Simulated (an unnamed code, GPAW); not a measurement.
# Cutoff, mesh and smearing for a 6-layer slab of Zr(0001)

Aim: the settings at which the work function of a 6-layer slab of Zr(0001) stops moving.

Program: GPAW 26.7.0 and the unnamed code. Level of theory: unnamed-code plane waves; slab in vacuum with a dipole correction, relaxation, in the first sound run; inputs show where later runs differ. Results are calculated unless marked as measured.

**1. The structure**

The cell holds 6 atoms: 6 Zr. Cell: a = 3.230 Å, b = 3.230 Å, c = 30.863 Å, α = 90.0°, β = 90.0°, γ = 60.0°. Vacuum lies along c.

**2. Relaxing the atoms**

Forces are removed first; all later runs use this geometry. The lowest 3 atoms are held at bulk positions and keep their forces.

input.yaml

```yaml
crystal:
  lattice:
    - [3.23, 0.0, 0.0]
    - [1.615, 2.7972620542, 0.0]
    - [0.0, 0.0, 30.863475]
  atoms:
    - { symbol: Zr, position: [0.6666666667, 0.6666666667, 0.2916068265] }
    - { symbol: Zr, position: [0.0, 0.0, 0.3749640959] }
    - { symbol: Zr, position: [0.6666666667, 0.6666666667, 0.4583213653] }
    - { symbol: Zr, position: [0.0, 0.0, 0.5416786347] }
    - { symbol: Zr, position: [0.6666666667, 0.6666666667, 0.6250359041] }
    - { symbol: Zr, position: [0.0, 0.0, 0.7083931735] }
kpoints:
  mp_grid: { grid: [11, 11, 1] }
hamiltonian:
  xc: pbe
scf:
  occupations: { method: fermi_dirac, width: 0.1 }
efield:
  axis: 3
  dipole_correction: true
  ramp_width: 0.05
relax:
  f_tol: 0.02
  max_steps: 60
  constraints: [{ sites: [0, 1, 2] }]
output:
  write_potential: true
  write_density: true
  volumetric_format: npy
```

The run is started by

```sh
dft run input.yaml --threads 4 --pin off --max-ram 8192MiB --backend cpu --events-out ev --progress --plain --runs-dir out
```

Numbers of over 12 decimals in the logs are rounded to 6 here.

The program printed:

```text
Engine: dft, aarch64-unknown-linux-gnu
Pseudopotentials: kind: paw
Pseudopotential: Zr, paw, valence charge 12, recommended cutoff 420 eV (normal), Zr.paw
Functional definition: PBE
  parameter kappa = 0.804
  parameter beta = 0.066725
  exchange = pbe_x(kappa = kappa, mu = beta*pi^2/3)
  correlation = pbe_c(beta = beta)
Crystal: 6 atoms, lattice volume = 278.856 Å³
Basis set: ecut = 420 eV, 5539 PW (Γ), exchange–correlation on 48×48×432 points (8 copies of the dense FFT grid, shifted against one another)
Bands: 44, of which v1, the nominal top of the filled ones, is band 36 counted from 1 (35 counted from 0)
Symmetry: 6 space group operations
k-points: 16 of 121 (time reversal used)
Non-local potential: Zr, projectors of the file, l = 0: 3, l = 1: 2, l = 2: 2, l = 3: 2
PAW form: soft (Blöchl's): semilocal exchange-correlation on the pseudo side does not see the compensation charge
PAW one-centre angular grid: Zr, 590 points (default); XC on 64 Gauss nodes
Initial density: superposition of atomic densities (neutral atoms: chi_scale 0, normalization atom), corrected by the library's trained network
Initial wavefunctions: pseudopotential atomic-orbital guess
Functional: x = pbe(κ = 0.804, μ = 0.219515), c = pbe(β = 0.066725)
SCF iter   1: F=—  HF=-25101.274492 eV  |F-HF|=—  |Δ(HF+E_count)|=         —  Δρ=4.93e-3  dr2=2.06e0  ethr=1.77e-3  p=0.000 e·Å  D=8.10e-15 V/Å  ΔV_dip=-0.00 eV  dr2_dipole=1.03e-6  V_vac-E_F(+/−)=4.15/4.15 eV  ⟨swp⟩=8.3  Hψ=3147  notcnv=0
efield: sawtooth ramp at fractional position 0.9750 (placed from the atoms, in the widest stretch of the axis that holds none; the zero of the levels goes with the place), width 0.0500; the density the first Hamiltonian is built on has a dipole p = 0.000 e·Å; the dipole correction subtracts the counter field D = 8.10e-15 V/Å, which shifts the + side's vacuum level by -0.00 eV against the − side's; the planar-averaged density in the ramp window peaks in size at 2.6e-5 e/Å³
preconditioner: auto → LDOS  [metal: Δε(μ)=0.063 eV  Ē_g=2.397 eV  σ=0.100 eV  W_gap=0.16  n_scr=20 (ndim 8)  ℏωp=10.9 eV  f_vac=0.442  D(μ)=9.22/eV (n_scr^D=78)  β→1.0]
SCF iter   2: F=—  HF=-25101.256503 eV  |F-HF|=—  |Δ(HF+E_count)|=   1.80e-2  Δρ=1.01e-3  dr2=1.12e-2  ethr=1.77e-3  p=0.000 e·Å  D=6.46e-6 V/Å  ΔV_dip=-0.00 eV  dr2_dipole=4.63e-9  V_vac-E_F(+/−)=4.16/4.16 eV  ⟨swp⟩=1.0  Hψ=832  notcnv=0
SCF iter   3: F=—  HF=-25101.257295 eV  |F-HF|=—  |Δ(HF+E_count)|=   7.92e-4  Δρ=3.38e-4  dr2=1.49e-3  ethr=1.55e-5  p=0.000 e·Å  D=7.76e-7 V/Å  ΔV_dip=-0.00 eV  dr2_dipole=1.02e-8  V_vac-E_F(+/−)=4.19/4.19 eV  ⟨swp⟩=2.9  Hψ=1230  notcnv=0
SCF iter   4: F=—  HF=-25101.257264 eV  |F-HF|=—  |Δ(HF+E_count)|=   3.14e-5  Δρ=1.32e-4  dr2=1.39e-4  ethr=2.06e-6  p=-0.000 e·Å  D=-3.27e-6 V/Å  ΔV_dip=0.00 eV  dr2_dipole=1.22e-8  V_vac-E_F(+/−)=4.19/4.19 eV  ⟨swp⟩=2.2  Hψ=1110  notcnv=0
iter 5 did not close the SCF: its close was put off for the readings that it lacked (scf_convergence_deferred on its scf_iter line)
SCF iter   5: F=-25101.257270 eV  HF=-25101.257268 eV  |F-HF|=1.56e-6  |Δ(HF+E_count)|=   4.39e-6  Δρ=4.01e-5  dr2=6.19e-6  ethr=1.93e-7  p=-0.000 e·Å  D=-1.44e-6 V/Å  ΔV_dip=0.00 eV  dr2_dipole=1.41e-10  V_vac-E_F(+/−)=4.19/4.19 eV  ⟨swp⟩=2.1  Hψ=1165  notcnv=0
SCF iter   6: F=-25101.257270 eV  HF=-25101.257271 eV  |F-HF|=8.13e-7  |Δ(HF+E_count)|=   2.81e-6  Δρ=1.55e-5  dr2=1.84e-6  ethr=8.59e-9  p=-0.000 e·Å  D=-8.57e-7 V/Å  ΔV_dip=0.00 eV  dr2_dipole=6.38e-13  V_vac-E_F(+/−)=4.19/4.19 eV  ⟨swp⟩=9.8  Hψ=6530  notcnv=0
SCF 1 converged in 6 iterations: F = -25101.257270 eV  dr2 = 1.84e-6
  greatest PAW one-centre occupation: 0.996 electrons in one spin orbital (limit 2), on the Zr atom at site 5 (counted from 0), in its partial waves of l = 0
relax step   1: F+E_penalty+E_count = -25101.25727039 eV  Δ(F+E_penalty+E_count) = +0.000e0 eV  max|allowed force component| = 5.460e-1 eV/Å  Δτ_max = 0.0000 Å  (6 SCF iters, dr2 threshold 1.00e-5 eV, accepted)
Initial density: handed on by an earlier stage of this run
Initial wavefunctions: those handed on with the density
SCF iter   1: F=—  HF=-25101.384671 eV  |F-HF|=—  |Δ(HF+E_count)|=         —  Δρ=7.19e-3  dr2=3.69e0  ethr=3.10e-3  p=-0.000 e·Å  D=-8.51e-7 V/Å  ΔV_dip=0.00 eV  dr2_dipole=7.43e-1  V_vac-E_F(+/−)=4.20/4.20 eV  ⟨swp⟩=4.0  Hψ=1611  notcnv=0
efield: sawtooth ramp at fractional position 0.9750 (handed on by an earlier solve), width 0.0500; the density the first Hamiltonian is built on has a dipole p = -0.000 e·Å; the dipole correction subtracts the counter field D = -8.51e-7 V/Å, which shifts the + side's vacuum level by +0.00 eV against the − side's; the planar-averaged density in the ramp window peaks in size at 3.6e-7 e/Å³
preconditioner: auto → LDOS  [metal: Δε(μ)=0.076 eV  Ē_g=2.425 eV  σ=0.100 eV  W_gap=0.19  n_scr=20 (ndim 8)  ℏωp=10.9 eV  f_vac=0.444  D(μ)=7.63/eV (n_scr^D=20)  β→1.0]
SCF iter   2: F=—  HF=-25101.288274 eV  |F-HF|=—  |Δ(HF+E_count)|=   9.64e-2  Δρ=3.49e-3  dr2=2.88e-1  ethr=3.10e-3  p=0.008 e·Å  D=5.25e-3 V/Å  ΔV_dip=-0.16 eV  dr2_dipole=1.20e-2  V_vac-E_F(+/−)=4.04/4.21 eV  ⟨swp⟩=1.9  Hψ=932  notcnv=0
SCF iter   3: F=—  HF=-25101.275818 eV  |F-HF|=—  |Δ(HF+E_count)|=   1.25e-2  Δρ=1.32e-3  dr2=2.32e-2  ethr=4.00e-4  p=0.003 e·Å  D=2.09e-3 V/Å  ΔV_dip=-0.06 eV  dr2_dipole=5.06e-4  V_vac-E_F(+/−)=4.13/4.20 eV  ⟨swp⟩=2.3  Hψ=1179  notcnv=0
SCF iter   4: F=—  HF=-25101.272830 eV  |F-HF|=—  |Δ(HF+E_count)|=   2.99e-3  Δρ=2.89e-4  dr2=1.38e-3  ethr=3.23e-5  p=0.004 e·Å  D=2.58e-3 V/Å  ΔV_dip=-0.08 eV  dr2_dipole=9.31e-4  V_vac-E_F(+/−)=4.12/4.20 eV  ⟨swp⟩=2.0  Hψ=1208  notcnv=0
SCF iter   5: F=—  HF=-25101.272816 eV  |F-HF|=—  |Δ(HF+E_count)|=   1.39e-5  Δρ=8.08e-5  dr2=5.23e-5  ethr=1.92e-6  p=0.003 e·Å  D=2.20e-3 V/Å  ΔV_dip=-0.07 eV  dr2_dipole=1.19e-6  V_vac-E_F(+/−)=4.13/4.20 eV  ⟨swp⟩=2.0  Hψ=958  notcnv=0
SCF iter   6: F=-25101.272811 eV  HF=-25101.272824 eV  |F-HF|=1.26e-5  |Δ(HF+E_count)|=   7.99e-6  Δρ=3.40e-5  dr2=1.32e-5  ethr=2.59e-8  p=0.003 e·Å  D=2.09e-3 V/Å  ΔV_dip=-0.06 eV  dr2_dipole=5.03e-6  V_vac-E_F(+/−)=4.13/4.20 eV  ⟨swp⟩=12.2  Hψ=6799  notcnv=0
SCF 2 converged in 6 iterations: F = -25101.272811 eV  dr2 = 1.32e-5
  Residual-converged pass: ⟨swp⟩=1.0  Hψ=768  notcnv=0  max |occ|·‖R‖ = 7.0e-9 eV (tolerance 1.0e-8 eV)  dr2=1.32e-5  dr2_onsite=3.01e-8  max |Δocc| = 9.0e-11
relax step   2: F+E_penalty+E_count = -25101.27281125 eV  Δ(F+E_penalty+E_count) = -1.554e-2 eV  max|allowed force component| = 5.013e-1 eV/Å  Δτ_max = 0.1599 Å  (6 SCF iters, dr2 threshold 1.86e-5 eV, accepted)
[...]
preconditioner: auto → LDOS  [metal: Δε(μ)=0.076 eV  Ē_g=2.404 eV  σ=0.100 eV  W_gap=0.19  n_scr=20 (ndim 8)  ℏωp=10.9 eV  f_vac=0.440  D(μ)=8.61/eV (n_scr^D=64)  β→1.0]
SCF iter   2: F=—  HF=-25101.298461 eV  |F-HF|=—  |Δ(HF+E_count)|=   2.16e-2  Δρ=1.51e-3  dr2=3.99e-2  ethr=1.14e-3  p=-0.000 e·Å  D=-3.22e-4 V/Å  ΔV_dip=0.01 eV  dr2_dipole=2.12e-4  V_vac-E_F(+/−)=4.21/4.20 eV  ⟨swp⟩=2.3  Hψ=768  notcnv=0
SCF iter   3: F=—  HF=-25101.296525 eV  |F-HF|=—  |Δ(HF+E_count)|=   1.94e-3  Δρ=6.07e-4  dr2=5.10e-3  ethr=5.54e-5  p=0.001 e·Å  D=8.83e-4 V/Å  ΔV_dip=-0.03 eV  dr2_dipole=1.05e-3  V_vac-E_F(+/−)=4.17/4.20 eV  ⟨swp⟩=2.1  Hψ=1291  notcnv=0
SCF iter   4: F=—  HF=-25101.295868 eV  |F-HF|=—  |Δ(HF+E_count)|=   6.57e-4  Δρ=1.44e-4  dr2=1.76e-4  ethr=7.08e-6  p=0.001 e·Å  D=4.78e-4 V/Å  ΔV_dip=-0.01 eV  dr2_dipole=8.96e-5  V_vac-E_F(+/−)=4.18/4.20 eV  ⟨swp⟩=2.1  Hψ=1192  notcnv=0
SCF iter   5: F=—  HF=-25101.295900 eV  |F-HF|=—  |Δ(HF+E_count)|=   3.22e-5  Δρ=5.69e-5  dr2=3.09e-5  ethr=2.45e-7  p=0.001 e·Å  D=4.63e-4 V/Å  ΔV_dip=-0.01 eV  dr2_dipole=7.04e-7  V_vac-E_F(+/−)=4.18/4.20 eV  ⟨swp⟩=2.5  Hψ=1279  notcnv=0
SCF iter   6: F=-25101.295894 eV  HF=-25101.295896 eV  |F-HF|=2.22e-6  |Δ(HF+E_count)|=   3.29e-6  Δρ=1.38e-5  dr2=2.83e-6  ethr=2.18e-8  p=0.001 e·Å  D=4.42e-4 V/Å  ΔV_dip=-0.01 eV  dr2_dipole=1.01e-7  V_vac-E_F(+/−)=4.18/4.20 eV  ⟨swp⟩=12.1  Hψ=7024  notcnv=0
SCF 3 converged in 6 iterations: F = -25101.295894 eV  dr2 = 2.83e-6
  Residual-converged pass: ⟨swp⟩=1.1  Hψ=769  notcnv=0  max |occ|·‖R‖ = 7.1e-9 eV (tolerance 1.0e-8 eV)  dr2=2.83e-6  dr2_onsite=6.14e-9  max |Δocc| = 6.5e-11
relax step   3: F+E_penalty+E_count = -25101.29589423 eV  Δ(F+E_penalty+E_count) = -2.308e-2 eV  max|allowed force component| = 6.722e-2 eV/Å  Δτ_max = 0.0620 Å  (6 SCF iters, dr2 threshold 1.57e-5 eV, accepted)
[...]
relax step   4: F+E_penalty+E_count = -25101.29624927 eV  Δ(F+E_penalty+E_count) = -3.550e-4 eV  max|allowed force component| = 4.325e-2 eV/Å  Δτ_max = 0.0147 Å  (6 SCF iters, accepted)
SCF iter   1: F=—  HF=-25101.296966 eV  |F-HF|=—  |Δ(HF+E_count)|=         —  Δρ=5.20e-4  dr2=1.20e-2  ethr=5.75e-5  p=0.001 e·Å  D=7.65e-4 V/Å  ΔV_dip=-0.02 eV  dr2_dipole=4.08e-5  V_vac-E_F(+/−)=4.17/4.20 eV  ⟨swp⟩=2.0  Hψ=1062  notcnv=0
efield: sawtooth ramp at fractional position 0.9750 (handed on by an earlier solve), width 0.0500; the density the first Hamiltonian is built on has a dipole p = 0.001 e·Å; the dipole correction subtracts the counter field D = 7.65e-4 V/Å, which shifts the + side's vacuum level by -0.02 eV against the − side's; the planar-averaged density in the ramp window peaks in size at 3.9e-7 e/Å³
preconditioner: auto → LDOS  [metal: Δε(μ)=0.067 eV  Ē_g=2.411 eV  σ=0.100 eV  W_gap=0.17  n_scr=20 (ndim 8)  ℏωp=10.9 eV  f_vac=0.442  D(μ)=8.24/eV (n_scr^D=52)  β→1.0]
SCF iter   2: F=—  HF=-25101.296576 eV  |F-HF|=—  |Δ(HF+E_count)|=   3.90e-4  Δρ=2.47e-4  dr2=1.61e-3  ethr=1.67e-5  p=0.001 e·Å  D=9.22e-4 V/Å  ΔV_dip=-0.03 eV  dr2_dipole=7.67e-5  V_vac-E_F(+/−)=4.17/4.20 eV  ⟨swp⟩=1.0  Hψ=832  notcnv=0
SCF iter   3: F=—  HF=-25101.296505 eV  |F-HF|=—  |Δ(HF+E_count)|=   7.09e-5  Δρ=6.90e-5  dr2=6.39e-5  ethr=2.24e-6  p=0.001 e·Å  D=7.50e-4 V/Å  ΔV_dip=-0.02 eV  dr2_dipole=3.49e-7  V_vac-E_F(+/−)=4.17/4.20 eV  ⟨swp⟩=2.2  Hψ=925  notcnv=0
SCF iter   4: F=—  HF=-25101.296471 eV  |F-HF|=—  |Δ(HF+E_count)|=   3.37e-5  Δρ=1.69e-5  dr2=1.68e-6  ethr=8.88e-8  p=0.001 e·Å  D=7.10e-4 V/Å  ΔV_dip=-0.02 eV  dr2_dipole=5.14e-8  V_vac-E_F(+/−)=4.17/4.20 eV  ⟨swp⟩=2.4  Hψ=1144  notcnv=0
SCF iter   5: F=—  HF=-25101.296472 eV  |F-HF|=—  |Δ(HF+E_count)|=   2.00e-7  Δρ=5.03e-6  dr2=2.63e-7  ethr=1.39e-10  p=0.001 e·Å  D=6.81e-4 V/Å  ΔV_dip=-0.02 eV  dr2_dipole=1.00e-8  V_vac-E_F(+/−)=4.17/4.20 eV  ⟨swp⟩=11.2  Hψ=5891  notcnv=0
SCF iter   6: F=-25101.296472 eV  HF=-25101.296472 eV  |F-HF|=4.40e-8  |Δ(HF+E_count)|=   4.80e-8  Δρ=2.31e-6  dr2=6.94e-8  ethr=1.39e-10  p=0.001 e·Å  D=6.61e-4 V/Å  ΔV_dip=-0.02 eV  dr2_dipole=8.34e-9  V_vac-E_F(+/−)=4.17/4.20 eV  ⟨swp⟩=9.9  Hψ=5011  notcnv=0
SCF 5 converged in 6 iterations: F = -25101.296472 eV  dr2 = 6.94e-8
relax step   5: F+E_penalty+E_count = -25101.29647170 eV  Δ(F+E_penalty+E_count) = -2.224e-4 eV  max|allowed force component| = 1.577e-3 eV/Å  Δτ_max = 0.0078 Å  (6 SCF iters, accepted)
NSCF: frozen V_eff on 16 k-points
the band table was solved once a step of the walk had ended and its energy, with any forces and stress, was formed, with the checks that follow a solve (3360 applications of the Hamiltonian). They found nothing against the state; the energy, forces and stress were not computed again (output.eigenvalues in the input reference)
WARN: The output density's exchange-correlation potential varies sharply where the density is thin. Do not read a vacuum level from v_tot or v_xc, or from such a field of the output density. On a cell that repeats whose density bears no net charge and no dipole along the vacuum's axis use v_es (v_loc + v_h of the components); under efield.dipole_correction with no amplitude use v_es + v_field, which holds any externa [...]
SCF converged after 6 iterations
Free energy (F): -25101.296472 eV
Harris-Foulkes:  -25101.296472 eV  (|F-HF|=4.40e-8)
Internal energy: -25101.017387 eV  (E = F + TS)
E sigma→0 (E₀):  -25101.156929 eV
Entropy (-TS):   -0.279085 eV (-46.514 meV/atom)
Fermi energy:    5.011976 eV
Dipole field:    D = 0.000765 V/Å  (p = 0.001179 e·Å, saw-weighted, corrected)
Work function:   Φ+ = 4.1733 eV   Φ− = 4.1969 eV
Levels:          The Fermi level and band energies are counted from a zero that moves with the ramp; work functions are not
--- Per-component energies (eV) ---
  E_band       = -1226.221951
  E_kinetic    = 1991.504751
  E_local      = -71559.188557  (includes V_loc(G=0)·N_el)
  E_nonlocal   = 484.751091
  E_hartree    = 34740.195938
  E_xc         = -965.823197
  E_vxc        = -1140.023201  (∫ρ·V_xc dr)
  E_paw        = -17724.954566  (= ΣΔE_a)
  E_vpaw       = -483.648177  (= ΣTr[D̂ρ^β])
  E_aug_tail   = 0.000147  (compensation charges beyond the density's cutoff)
  E_efield     = 0.000000  (sawtooth field / dipole correction)
  E_vefield    = -0.000773  (∫n·V_field dr)
  E_ewald      = 27932.497006
  E_smearing   = -0.279085  (= −TS)
  E_closure    = -0.000000  (closes the sum)
  Σ components = -25101.296472   (vs F -25101.296472, Δ=0.00e0)
--- Forces (eV/Å), atoms counted from 1 ---
  atom   1  Zr    -0.00000000     0.00000000     0.41911210
  atom   2  Zr     0.00000000    -0.00000000    -0.51695339
  atom   3  Zr    -0.00000000     0.00000000     0.09668791
  atom   4  Zr     0.00000000     0.00000000    -0.00157689
  atom   5  Zr    -0.00000000    -0.00000000     0.00126826
  atom   6  Zr     0.00000000     0.00000000     0.00139198
  max |Σ_I F_I| component: 7.00e-5 eV/Å
--- Band table (eV; the first three rows and the last of 16) ---
  k-point 0: bands = [... 32 lower, 5.2661, 5.4825, 5.7584, 5.7584, 5.8038, 5.8038, 5.8196, 5.8832, ... 4 higher]
  k-point 1: bands = [... 32 lower, 5.1123, 5.2310, 5.4281, 5.5040, 5.6041, 5.6869, 5.8914, 5.9226, ... 4 higher]
  k-point 2: bands = [... 32 lower, 4.6645, 4.7913, 4.8771, 5.0940, 5.1248, 5.3724, 5.7213, 5.7596, ... 4 higher]
  k-point 15: bands = [... 32 lower, 3.9533, 4.2717, 4.3396, 4.8562, 4.8746, 5.1543, 5.2134, 5.2770, ... 4 higher]
--- Relaxed structure (5 steps of the walk, 5 accepted, 0 SCFs on fresh bases) ---
  F+E_penalty+E_count = -25101.29647170 eV   max|allowed force component| = 1.577e-3 eV/Å
  atoms:
    - { symbol: Zr, position: [0.666667, 0.666667, 0.291607] }
    - { symbol: Zr, position: [0.0, 0.0, 0.374964] }
    - { symbol: Zr, position: [0.666667, 0.666667, 0.458321] }
    - { symbol: Zr, position: [-2.285914550210237e-19, 4.571829100420484e-19, 0.542798] }
    - { symbol: Zr, position: [0.666667, 0.666667, 0.628113] }
    - { symbol: Zr, position: [2.9960919377767306e-19, -5.992183875553452e-19, 0.706926] }
```

Wall time 18 s (4 threads of Arm Neoverse V2, shared host); peak memory 0.67 GiB; 68 s of CPU time.

Step by step:

```tsv
step	energy less that of the first step (eV)	largest force component (eV/Å)
1	0.0000	0.5460
2	-0.0155	0.5013
3	-0.0386	0.0672
4	-0.0390	0.0433
5	-0.0392	0.0016
```

Forces are held to the 6 operations that the run works with; a distortion that breaks them can't arise in this run.

The atoms that moved most (Å):

```tsv
atom	dx	dy	dz	length
Zr5	0.000	0.000	0.095	0.095
Zr6	0.000	0.000	-0.045	0.045
Zr4	0.000	0.000	0.035	0.035
```

Final coordinates:

```xyz
6
Lattice="3.2300 0.0000 0.0000 1.6150 2.7973 0.0000 0.0000 0.0000 30.8635" Properties=species:S:1:pos:R:3
Zr    3.2300    1.8648    9.0000
Zr    0.0000    0.0000   11.5727
Zr    3.2300    1.8648   14.1454
Zr    0.0000    0.0000   16.7526
Zr    3.2300    1.8648   19.3858
Zr    0.0000    0.0000   21.8182
```

This step gave:

| Item | Value |
| --- | --- |
| free energy | -25101.2965 eV |
| smearing term TS | 0.2791 eV |
| symmetry operations | 6 |
| upper work function | 4.173 eV |
| lower work function | 4.197 eV |
| dipole along the normal | 0.001179 e·Å |
| dipole field | 7.65e-4 V/Å |
| vacuum level above | 9.185 eV |
| vacuum level below | 9.209 eV |

The electrostatic potential energy of an electron (with the applied field's), less the Fermi level, planar mean oscillates, so the rows of the table below give means over windows of 2.57 Å about each position, cut where the curve ends. Its maxima inside the range that stand out by 2 % of the span (Å: eV): 10.3: -0.0995, 12.9: -0.296, 15.4: -0.196, 18.0: -0.0544, 20.6: -0.979. Its minima: 9.0: -18.1, 11.6: -17.9, 14.1: -17.9, 16.7: -17.9, 19.4: -17.8, 21.9: -18.0.

Electrostatic potential energy of an electron (with the applied field's), less the Fermi level, planar mean against z; means over each step:

z (Å), electrostatic potential energy of an electron (with the applied field's), less the Fermi level, planar mean (eV) and a bar from the least value:
```
     1.28        4.2 ##############################
     3.85        4.2 ##############################
     6.42        3.6 ############################
     8.99       -8.4 
    11.56       -8.3 
    14.13       -8.4 
    16.70       -8.4 
    19.27       -8.4 
    21.84       -8.5 
    24.41        3.6 #############################
    26.98        4.2 ##############################
    29.55        4.2 ##############################
```

The valence density, planar mean oscillates, so the rows of the table below give means over windows of 2.57 Å about each position, cut where the curve ends. Its maxima inside the range that stand out by 2 % of the span (Å: e/Å³): 9.0: 0.960, 11.6: 0.956, 14.1: 0.962, 16.7: 0.962, 19.4: 0.956, 21.9: 0.959. Its minima: 10.3: 0.175, 12.9: 0.173, 15.4: 0.166, 18.0: 0.164, 20.6: 0.200.

The valence density, planar mean by z; means over each step:

```tsv
z (Å)	valence density, planar mean (e/Å³)
3.85	6.6e-5
6.42	0.0143
8.99	0.502
11.56	0.517
14.13	0.516
16.70	0.514
19.27	0.519
21.84	0.506
24.41	0.0138
26.98	6.2e-5
```

The relaxation lowered the energy of the cell by 0.0392 eV.

[end of part 1 of 2]

[Logs are printed without paths, hosts, clocks, repeated set-up lines and the standing remarks that a program may print on its own settings, such as how far it seeks lower states.]

[Hosts, paths, dates, database ids (printed as entryN), source tags and the programs' standing remarks are cut or masked in the printed files.]
